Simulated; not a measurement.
# Random alloy of the monoclinic HfO2-TiO2 line, x = 0.1875 (96 atoms): from LDA to hybrid functionals, part 2 of 3

Wanted: a ladder of functionals for random alloy of the monoclinic HfO2-TiO2 line, x = 0.1875 (96 atoms) at one geometry.

Kohn-Sham DFT, PBE, PAW (set soft_2), plane waves.

The cell: 26 Hf, 6 Ti and 64 O. The host structure and its lattice constant were typed by rule, without a check against the phase diagram. The Brillouin zone is sampled at Γ only, in a cell whose shortest periodic width is 10 Å. Spin–orbit coupling is left out.

So far. Step 2 (Plane-wave single point): The r.m.s. force component of 0.62 eV/Å and the pressure of 4.2 GPa set the scale for the differences below.

## (3) Functional HSE06

HSE06 mixes in a quarter of exact exchange at short range, which counters self-interaction, at a higher cost.

This step: Kohn-Sham DFT, HSE06, PAW (set soft_2), plane waves.

input.yaml reads:

```yaml
crystal:
  lattice:
    - [10.18337, 0.0, 0.0]
    - [0.0, 10.28243, 0.0]
    - [-1.75774, 0.0, 10.39238]
  atoms:
    [... the 96 atom lines of step 2 ...]
kpoints:
  mp_grid: { grid: [1, 1, 1] }
hamiltonian:
  xc: hse06
scf:
  occupations: { method: fixed }
output:
  forces: true
  stress: true
  populations: true
  dos:
    method: { smearing: { sigma: 0.08 } }
    de: 0.1
    projected: { site_lists: { Hf: [Hf], O: [O], Ti: [Ti] } }
  eigenvalues: true
```

Command:

```console
dft run input.yaml --threads 4 --pin off --max-ram 8192MiB --backend cpu --events-out ev --progress --plain --runs-dir out
```

Numbers of over 12 decimals in the logs are rounded to 6 here.

Log:

```text
Warning: output.stress: scf.convergence.dr2_threshold = 1e-7 eV (the SCF's general default) is looser than the 1.6e-9 eV advised for a printed stress (1e-10 eV for each atom of the cell: 96, of which 16 are counted). What an SCF threshold leaves in a stress goes as its square root, and in the free energy as the threshold itself, and one threshold admits the most on a small cell: [...]
Warning: output.stress: scf.exx.energy_threshold = 1e-6 eV is looser than the 1.6e-7 eV advised for a stress under a hybrid functional (1e-8 eV for each atom of the cell: 96, of which 16 are counted). Every SCF of the exchange loop can meet its threshold on dr2 while the loop round them stops early: [...]
exact exchange: scf.exx.singularity resolves to wigner_seitz, which cuts the screened interaction at the faces of the exchange supercell's Wigner-Seitz cell, so that each pair interacts once, at the shortest of its separations (the periodic images that this leaves out come, [...]
[...]
davidson cushion auto → on  (no smearing: the cushion is to keep the highest requested band from converging to the state above it; pin scf.eigensolver.cushion to override)
Crystal: 96 atoms, lattice volume = 1088.184 Å³
Basis set: ecut = 420 eV, 21293 PW (Γ), exchange–correlation on 144×144×144 points (8 copies of the dense FFT grid, shifted against one another)
Bands: 680, of which v1, the nominal top of the filled ones, is band 566 counted from 1 (565 counted from 0)
Symmetry: 1 space group operations
[...]
k-points: 1
[...]
SCF iter   1: F=—  HF=-460230.214010 eV  |F-HF|=—  |Δ(HF+E_count)|=         —  Δρ=4.97e-3  dr2=4.64e-1  ethr=1.77e-3  ⟨swp⟩=6.0  Hψ=2804  notcnv=0
[...]
iter 6 solved again at ethr=2.17e-8 eV; its pass at ethr=4.17e-7 eV (dr2=2.45e-4 eV) is discarded
SCF iter   6: F=-460230.168085 eV  HF=-460230.168039 eV  |F-HF|=4.58e-5  |Δ(HF+E_count)|=   1.25e-4  Δρ=2.16e-4  dr2=2.49e-4  ethr=2.17e-8  ⟨swp⟩=3.0  Hψ=3085  notcnv=0
SCF 1 stopped early in 6 iterations: F = -460230.168085 eV  dr2 = 2.49e-4
[...]
Exchange kernel: α = 0.2500, screened, ω = 0.2079 Å⁻¹, Wigner–Seitz truncation, v(0) = 920.3164 eV·Å³, q-mesh 1×1×1, nearest image of the exchange supercell L = 10.18 Å, pair-density grid 50×50×50, without the augmentation charges, whose exchange is taken in its separable form (sized by the pseudopotential files, [...]
Frozen-core exchange: fock
SCF iter   1: F=—  HF=-460231.829627 eV  |F-HF|=—  |Δ(HF+E_count)|=         —  Δρ=2.19e-2  dr2=8.28e0  ethr=2.20e-7  ⟨swp⟩=8.0  Hψ=4092  notcnv=0
[...]
SCF iter   9: F=—  HF=-460229.426181 eV  |F-HF|=—  |Δ(HF+E_count)|=   1.01e-3  Δρ=2.22e-4  dr2=6.93e-4  ethr=3.40e-8  ⟨swp⟩=5.0  Hψ=1855  notcnv=0
SCF iter  10: F=-460229.426038 eV  HF=-460229.426061 eV  |F-HF|=2.28e-5  |Δ(HF+E_count)|=   1.20e-4  Δρ=4.82e-5  dr2=9.54e-5  ethr=3.40e-8  ⟨swp⟩=4.0  Hψ=1606  notcnv=0
SCF 2 stopped early in 10 iterations: F = -460229.426038 eV  dr2 = 9.54e-5
  Residual-converged pass: ⟨swp⟩=4.0  Hψ=2180  notcnv=0  max |occ|·‖R‖ = 5.2e-6 eV (tolerance 6.7e-6 eV)  dr2=9.58e-5  dr2_onsite=3.02e-6  max |Δocc| = 0.0e0
[...]
hybrid outer 1: dexx = +6.640e-1 eV, tail = 1.34e-2 eV
[...]
Frozen-core exchange: fock
SCF iter   1: F=—  HF=-460229.396692 eV  |F-HF|=—  |Δ(HF+E_count)|=         —  Δρ=1.54e-4  dr2=1.82e-4  ethr=5.90e-6  ⟨swp⟩=3.0  Hψ=1502  notcnv=0
[...]
SCF iter   8: F=—  HF=-460229.396812 eV  |F-HF|=—  |Δ(HF+E_count)|=   1.18e-7  Δρ=1.30e-6  dr2=3.59e-8  ethr=1.16e-11  ⟨swp⟩=4.0  Hψ=1842  notcnv=0
SCF iter   9: F=-460229.396812 eV  HF=-460229.396812 eV  |F-HF|=4.66e-10  |Δ(HF+E_count)|=   3.14e-9  Δρ=5.96e-7  dr2=2.88e-9  ethr=1.69e-11 (applied; sched 1.31e-12)  ⟨swp⟩=2.0  Hψ=1496  notcnv=0
SCF 3 converged in 9 iterations: F = -460229.396812 eV  dr2 = 2.88e-9
[...]
hybrid outer 2: dexx = +7.957e-5 eV, tail = 1.73e-6 eV, Δε = 7.55e-3 eV (about 1.93e-4 eV left of the loop's levels), ΔF = 1.44e-2 eV/Å (tail 2.66e-3)
[...]
Frozen-core exchange: fock
SCF iter   1: F=—  HF=-460229.396801 eV  |F-HF|=—  |Δ(HF+E_count)|=         —  Δρ=3.86e-6  dr2=1.39e-7  ethr=7.62e-10  ⟨swp⟩=8.0  Hψ=1639  notcnv=0
[...]
SCF iter   4: F=-460229.396801 eV  HF=-460229.396801 eV  |F-HF|=5.82e-9  |Δ(HF+E_count)|=   4.33e-8  Δρ=8.67e-7  dr2=7.10e-9  ethr=1.11e-11 (applied; sched 1.67e-12)  ⟨swp⟩=11.0  Hψ=1660  notcnv=0
SCF 4 converged in 4 iterations: F = -460229.396801 eV  dr2 = 7.10e-9
[...]
hybrid SCF converged: 3 outer / 23 inner (+6 warm-up), last move |dexx| = 5.13e-8 eV, tail = 2.19e-8 eV
Stability not checked: this state was not tested for a lower state beside it, because the functional holds exact exchange (a hybrid, or Hartree-Fock), whose exchange loop this test does not read (fock_operator; see scf.lower_state_search)
Free energy (F): -460229.396801 eV
Frozen-core exchange: fock
[...]
Internal energy: -460229.396801 eV  (E = F + TS)
E sigma→0 (E₀):  -460229.396801 eV
Fermi energy:    12.240083 eV
[...]
Σ components = -460229.396801   (vs F -460229.396801, Δ=0.00e0)
--- Forces (eV/Å), atoms counted from 1 ---
  atom   1  Hf    -0.25649940     0.42799437     0.69485890
  atom   2  Hf     0.58854098    -0.43774635     0.91916656
  atom   3  Ti     0.89638353    -0.96142824     0.17837718
  atom   4  Hf     1.02756097    -0.74831621     1.07889328
[...]
atom  96  O      0.08670561     0.11320310    -0.10801679
  max |Σ_I F_I| component: 5.72e-5 eV/Å
--- Stress (GPa, compression-positive) ---
       -2.074383      -0.211260       0.531176
       -0.211260      -2.205623       0.066615
        0.531176       0.066614      -1.485453
  P = ⅓ Tr σ = -1.9218 GPa (-19.218 kbar)
--- Band table (eV) ---
[...]
--- Löwdin populations: 96 sites ---
  site symbol       q [e]
     0     Hf     24.4608
     1     Hf     24.4604
     2     Ti     10.3846
[...]
95      O      6.7435
  spilling = 0.002993 (of n_electrons = 1132.000000)
```

Run time: 5 min. Hardware: 4 threads of AMD EPYC 9B45 (Zen 5), shared host; peak memory 5.4 GiB.

The program notes that the exchange threshold is loose for the stress and the SCF threshold is loose for the stress.

Forces differ from the reference by 102 meV/Å r.m.s., 16 % of their size; the pressure by -6.1 GPa and the gap by +1.5 eV. It took 5 min and 29 cycles; the reference's time can't be set against it, since the two runs asked for unlike analyses.

The run gave:

- free energy: -460229.3968 eV
- free energy per atom: -4794.0562 eV/atom
- SCF cycles: 29
- pressure: -1.922 GPa
- r.m.s. force component: 0.6586 eV/Å
- longest force: 2.79 eV/Å
- Fermi energy: 12.24 eV
- gap (highest filled to lowest empty level): 3.623 eV
- spilling of the projection: 0.002993

Length of the force by element and coordination:

```csv
element,coordination,atoms,mean length of the force (eV/Å),spread,least,most
Hf,all,26,0.988,0.341,0.322,1.67
O,all,64,0.997,0.594,0.0894,2.79
O,3,32,1.06,0.712,0.0894,2.79
O,4,32,0.937,0.438,0.133,1.90
Ti,all,6,1.28,0.293,0.753,1.68
```

Löwdin charges by element and coordination (they lack the spilled electrons, 0.035 e an atom on average):

```
element  coordination  atoms  mean charge (e)  spread   least    most
     Hf           all     26             1.55  0.0085    1.53    1.56
      O           all     64           -0.727  0.0249  -0.769  -0.683
      O             3     32           -0.704  0.0082  -0.716  -0.683
      O             4     32           -0.751  0.0083  -0.769  -0.734
     Ti           all      6             1.62  0.0048    1.62    1.63
```

Density of states as counts of states in windows of 1 eV (from the Fermi level), total and the larger projections:

```csv
from (eV),to (eV),total,O p,Hf d,Ti d
-10,-7,0.0,0.0,0.0,0.0
-7,-6,0.5,0.4,0.1,0.0
-6,-5,23.7,16.9,4.4,0.5
-5,-4,83.9,61.0,15.7,3.1
-4,-3,58.9,46.0,7.3,2.2
-3,-2,73.6,61.8,6.4,2.1
-2,-1,83.5,73.5,5.3,2.0
-1,0,58.6,54.7,1.7,0.8
0,1,1.5,1.4,0.0,0.0
1,3,0.0,0.0,0.0,0.0
3,4,13.6,1.2,0.4,11.7
4,5,22.5,2.9,0.8,18.0
```

The curve was stored every 0.10 eV, coarse against its broadening of 0.08 eV, so these counts are rough.

With fixed occupations the program's Fermi level is the highest filled level; weight inside the gap is the broadening of levels at its edges.

Between -26 and -10 eV lie 492 more states.

The stored curve holds about 876 of the 1132 electrons; the rest, give or take the few that broadening carries across the Fermi level, lie in deeper levels below its range.

The levels nearest the highest filled one (over half full), pooled over k-points and spins:

```
level less the highest filled one (eV)  occupation
                                -0.470           2
                                -0.459           2
                                -0.436           2
                                -0.213           2
                                -0.170           2
                                     0           2
                                  3.62           0
                                  3.73           0
                                  3.80           0
                                  3.86           0
                                  3.90           0
                                  3.92           0
```

## (4) Functional r2SCAN (500 eV)

The meta-GGA r2SCAN uses the kinetic energy density as well as the density and its gradient. Besides, the cutoff goes from 420 to 500 eV.

This step: Kohn-Sham DFT, r2SCAN, PAW (set soft_2), plane waves.

Changes to input.yaml since step 3:

```diff
@@ -10,3 +10,3 @@
 hamiltonian:
-  xc: hse06
+  xc: r2scan
 scf:
```

Log:

```text
[...]
Crystal: 96 atoms, lattice volume = 1088.184 Å³
Basis set: ecut = 500 eV, 27651 PW (Γ), exchange–correlation on 300×300×320 points (64 copies of the dense FFT grid, shifted against one another)
Bands: 680, of which v1, the nominal top of the filled ones, is band 566 counted from 1 (565 counted from 0)
Symmetry: 1 space group operations
[...]
k-points: 1
[...]
SCF iter   1: F=—  HF=-460658.484265 eV  |F-HF|=—  |Δ(HF+E_count)|=         —  Δρ=1.80e-2  dr2=4.99e0  dr2_τ=6.53e0  ethr=1.77e-3  ⟨swp⟩=4.0  Hψ=1901  notcnv=0  defer=106
[...]
SCF iter  11: F=—  HF=-460659.509846 eV  |F-HF|=—  |Δ(HF+E_count)|=   4.95e-9  Δρ=4.47e-6  dr2=2.36e-7  dr2_τ=3.13e-8  ethr=6.63e-11  ⟨swp⟩=2.0  Hψ=1117  notcnv=0  defer=103
SCF iter  12: F=-460659.509846 eV  HF=-460659.509846 eV  |F-HF|=1.51e-9  |Δ(HF+E_count)|=   1.37e-8  Δρ=1.38e-6  dr2=2.00e-8  dr2_τ=2.94e-9  ethr=8.83e-12  ⟨swp⟩=11.0  Hψ=2785  notcnv=0
SCF 1 converged in 12 iterations: F = -460659.509846 eV  dr2 = 2.00e-8
[...]
SCF converged after 12 iterations
Free energy (F): -460659.509846 eV
[...]
Internal energy: -460659.509846 eV  (E = F + TS)
E sigma→0 (E₀):  -460659.509846 eV
Fermi energy:    12.909850 eV
[...]
Σ components = -460659.509846   (vs F -460659.509846, Δ=0.00e0)
--- Forces (eV/Å), atoms counted from 1 ---
  atom   1  Hf    -0.18851529     0.40951653     0.74826736
  atom   2  Hf     0.52671227    -0.43756438     0.87110126
  atom   3  Ti     0.70669599    -0.89571631     0.08835112
  atom   4  Hf     1.08746063    -0.73083965     1.14272457
[...]
atom  96  O      0.01747425     0.10976158    -0.12515837
  max |Σ_I F_I| component: 7.60e-5 eV/Å
--- Stress (GPa, compression-positive) ---
       -1.601457      -0.202401       0.683561
       -0.202400      -1.696965       0.068104
        0.683560       0.068104      -0.759068
  P = ⅓ Tr σ = -1.3525 GPa (-13.525 kbar)
--- Band table (eV) ---
[...]
--- Löwdin populations: 96 sites ---
  site symbol       q [e]
     0     Hf     24.5094
     1     Hf     24.5101
     2     Ti     10.4830
[...]
95      O      6.7238
  spilling = 0.002736 (of n_electrons = 1132.000000)
```

The job ended after 25 s (4 threads; peak memory 3.8 GiB).

Forces differ from the reference by 38 meV/Å r.m.s., 6.1 % of their size; the pressure by -5.6 GPa and the gap by +0.31 eV. It took 25 s and 12 cycles; the reference's time can't be set against it, since the two runs asked for unlike analyses.

## (5) Functional LDA

LDA has no gradient correction and tends to overbind.

This step: Kohn-Sham DFT, LDA, PAW (set soft_2), plane waves.

Changes to input.yaml since step 4:

```diff
@@ -10,3 +10,3 @@
 hamiltonian:
-  xc: r2scan
+  xc: lda
 scf:
```

Log:

```text
[...]
Crystal: 96 atoms, lattice volume = 1088.184 Å³
Basis set: ecut = 420 eV, 21293 PW (Γ)
Bands: 680, of which v1, the nominal top of the filled ones, is band 566 counted from 1 (565 counted from 0)
Symmetry: 1 space group operations
[...]
k-points: 1
[...]
SCF iter   1: F=—  HF=-452808.414994 eV  |F-HF|=—  |Δ(HF+E_count)|=         —  Δρ=2.16e-2  dr2=4.83e0  ethr=1.77e-3  ⟨swp⟩=4.0  Hψ=1858  notcnv=0  defer=103
[...]
SCF iter  12: F=—  HF=-452807.221933 eV  |F-HF|=—  |Δ(HF+E_count)|=   4.73e-8  Δρ=2.99e-6  dr2=1.15e-7  ethr=4.89e-11  ⟨swp⟩=2.0  Hψ=1117  notcnv=0  defer=103
SCF iter  13: F=-452807.221933 eV  HF=-452807.221933 eV  |F-HF|=2.75e-8  |Δ(HF+E_count)|=   1.13e-8  Δρ=1.79e-6  dr2=3.94e-8  ethr=8.83e-12  ⟨swp⟩=11.0  Hψ=2917  notcnv=0
SCF 1 converged in 13 iterations: F = -452807.221933 eV  dr2 = 3.94e-8
[...]
SCF converged after 13 iterations
Free energy (F): -452807.221933 eV
[...]
Internal energy: -452807.221933 eV  (E = F + TS)
E sigma→0 (E₀):  -452807.221933 eV
Fermi energy:    12.883199 eV
[...]
Σ components = -452807.221933   (vs F -452807.221933, Δ=0.00e0)
--- Forces (eV/Å), atoms counted from 1 ---
  atom   1  Hf    -0.14080509     0.46633317     0.66931428
  atom   2  Hf     0.45881862    -0.31968448     0.84596217
  atom   3  Ti     0.70883666    -0.93362270     0.10801771
  atom   4  Hf     1.03243769    -0.76937344     1.04011420
[...]
atom  96  O      0.10937257     0.10079776    -0.11513467
  max |Σ_I F_I| component: 2.52e-5 eV/Å
--- Stress (GPa, compression-positive) ---
       -9.651426      -0.197574      -0.088849
       -0.197574      -9.794183       0.065471
       -0.088849       0.065471      -8.788359
  P = ⅓ Tr σ = -9.4113 GPa (-94.113 kbar)
--- Band table (eV) ---
[...]
--- Löwdin populations: 96 sites ---
  site symbol       q [e]
     0     Hf     24.6624
     1     Hf     24.6638
     2     Ti     10.6183
[...]
95      O      6.6479
  spilling = 0.002705 (of n_electrons = 1132.000000)
```

It took 13 s on 4 threads; peak memory 2.1 GiB.

Forces differ from the reference by 90 meV/Å r.m.s., 15 % of their size; the pressure by -14 GPa and the gap by -0.066 eV.

## (6) Functional PBEsol

PBEsol restores the gradient expansion of exchange for slowly varying densities and usually gives shorter bonds in solids than PBE.

This step: Kohn-Sham DFT, PBEsol, PAW (set soft_2), plane waves.

Changes to input.yaml since step 5:

```diff
@@ -10,3 +10,3 @@
 hamiltonian:
-  xc: lda
+  xc: pbesol
 scf:
```

Log:

```text
[...]
Crystal: 96 atoms, lattice volume = 1088.184 Å³
Basis set: ecut = 420 eV, 21293 PW (Γ), exchange–correlation on 144×144×144 points (8 copies of the dense FFT grid, shifted against one another)
Bands: 680, of which v1, the nominal top of the filled ones, is band 566 counted from 1 (565 counted from 0)
Symmetry: 1 space group operations
[...]
k-points: 1
[...]
SCF iter   1: F=—  HF=-456451.913220 eV  |F-HF|=—  |Δ(HF+E_count)|=         —  Δρ=1.91e-2  dr2=3.49e0  ethr=1.77e-3  ⟨swp⟩=4.0  Hψ=1855  notcnv=0  defer=106
[...]
SCF iter  12: F=—  HF=-456451.041868 eV  |F-HF|=—  |Δ(HF+E_count)|=   2.21e-8  Δρ=2.74e-6  dr2=1.01e-7  ethr=4.67e-11  ⟨swp⟩=2.0  Hψ=1117  notcnv=0  defer=103
SCF iter  13: F=-456451.041868 eV  HF=-456451.041868 eV  |F-HF|=2.49e-8  |Δ(HF+E_count)|=   4.13e-8  Δρ=1.84e-6  dr2=4.37e-8  ethr=8.83e-12  ⟨swp⟩=11.0  Hψ=2908  notcnv=0
SCF 1 converged in 13 iterations: F = -456451.041868 eV  dr2 = 4.37e-8
[...]
SCF converged after 13 iterations
Free energy (F): -456451.041868 eV
[...]
Internal energy: -456451.041868 eV  (E = F + TS)
E sigma→0 (E₀):  -456451.041868 eV
Fermi energy:    13.133236 eV
[...]
Σ components = -456451.041868   (vs F -456451.041868, Δ=0.00e0)
--- Forces (eV/Å), atoms counted from 1 ---
  atom   1  Hf    -0.11784712     0.43905722     0.71428258
  atom   2  Hf     0.43107624    -0.37415248     0.82370376
  atom   3  Ti     0.65318518    -0.90377332     0.07952464
  atom   4  Hf     1.09272378    -0.73943900     1.09207273
[...]
atom  96  O      0.03534721     0.09919066    -0.10857133
  max |Σ_I F_I| component: 2.04e-5 eV/Å
--- Stress (GPa, compression-positive) ---
       -3.466113      -0.204353       0.317929
       -0.204353      -3.450681       0.061369
        0.317929       0.061368      -2.680331
  P = ⅓ Tr σ = -3.1990 GPa (-31.990 kbar)
--- Band table (eV) ---
[...]
--- Löwdin populations: 96 sites ---
  site symbol       q [e]
     0     Hf     24.6378
     1     Hf     24.6388
     2     Ti     10.5964
[...]
95      O      6.6597
  spilling = 0.002723 (of n_electrons = 1132.000000)
```

It took 14 s on 4 threads; peak memory 2.2 GiB.

Forces differ from the reference by 48 meV/Å r.m.s., 7.7 % of their size; the pressure by -7.4 GPa and the gap by -0.018 eV.

## (7) A changed input

A doubtful change is made on purpose, to see how the program answers.

This step: Kohn-Sham DFT, PBE, PAW (set soft_2), plane waves.

input.yaml, the sections that differ from step 6:

```yaml
hamiltonian:
  xc: pbe
scf:
  occupations: { method: fixed }
  max_iter: 75
output:
  forces: true
basis:
  ecutwfc: "120 eV"
# crystal, kpoints: as in step 6
```

Log:

```text
Warning: basis.ecutwfc = 120 eV is below the records' recommended 420 eV, and the density's cutoff is lower with it unless basis.ecutrho_ratio is high enough to keep the records' density cutoff: compare with a run at a higher cutoff
[...]
Crystal: 96 atoms, lattice volume = 1088.184 Å³
Basis set: ecut = 120 eV, 3229 PW (Γ), exchange–correlation on 80×80×80 points (8 copies of the dense FFT grid, shifted against one another)
Bands: 680, of which v1, the nominal top of the filled ones, is band 566 counted from 1 (565 counted from 0)
Symmetry: 1 space group operations
[...]
k-points: 1
[...]
SCF iter   1: F=—  HF=-456219.414544 eV  |F-HF|=—  |Δ(HF+E_count)|=         —  Δρ=5.91e-1  dr2=2.15e3  ethr=1.77e-3  ⟨swp⟩=5.0  Hψ=2277  notcnv=0  defer=107
[...]
SCF iter  10: F=-454522.498104 eV  HF=-454522.498104 eV  |F-HF|=4.29e-7  |Δ(HF+E_count)|=   7.79e-7  Δρ=5.37e-6  dr2=6.58e-7  ethr=8.83e-11  ⟨swp⟩=4.0  Hψ=1545  notcnv=0
SCF 1 converged in 10 iterations: F = -454522.498104 eV  dr2 = 6.58e-7
[...]
SCF converged after 10 iterations
Free energy (F): -454522.498104 eV
[...]
Internal energy: -454522.498104 eV  (E = F + TS)
E sigma→0 (E₀):  -454522.498104 eV
Fermi energy:    14.998248 eV
[...]
--- Forces (eV/Å), atoms counted from 1 ---
  atom   1  Hf    -4.14354263    -4.98708946    -2.99381354
  atom   2  Hf     9.67180468     1.28804951     4.01727391
  atom   3  Ti     7.96068941    -1.30850602     1.00116027
  atom   4  Hf    -6.47979710     3.34756995    -2.81438844
  atom   5  O     -2.56364362    -0.57373927    -2.28376982
  atom   6  O      1.00658909    -2.50969515     3.07161634
  atom   7  O      0.53469958     1.87118324     2.19505111
  atom   8  O     -2.56610893     1.45499157    -3.31624178
  atom   9  O     -3.96938417    -0.73093667    -3.09023726
  atom  10  O      3.40432402     0.11923564     3.31872465
  atom  11  O      3.00490316     0.67681157     1.76471090
  atom  12  O     -5.65338718    -0.07127461    -2.73468113
  atom  13  Hf    -9.04625927     1.47840292     0.16245938
  atom  14  Ti     6.53218582     0.93871487    -2.04898947
[...]
atom  95  O      3.84429309    -0.45719591     2.39982247
  atom  96  O     -3.45620328     0.14999976    -2.44340771
  max |Σ_I F_I| component: 6.91e-3 eV/Å
```

Elapsed: 3.3 s, on 4 threads; peak memory 0.74 GiB.

The program notes that the cutoff lies under the one recommended for these potentials.

The run converged on the changed input; its numbers don't describe the system as set up.

The fault in the input: a cutoff far too low (basis.ecutwfc = "120 eV"). The fix is to take out basis.ecutwfc.

Against the plane-wave single point:

* r.m.s. difference of force components: 3991 meV/Å
* longest difference of force vectors: 17860 meV/Å
* force difference over r.m.s. force: 643.6 %

(Continued in part 3 of 3.)

[Logs are printed without paths, hosts, clocks, repeated set-up lines and the standing remarks that a program may print on its own settings, such as how far it seeks lower states.]

[Hosts, paths, dates, database ids (printed as entryN), source tags and the programs' standing remarks are cut or masked in the printed files.]
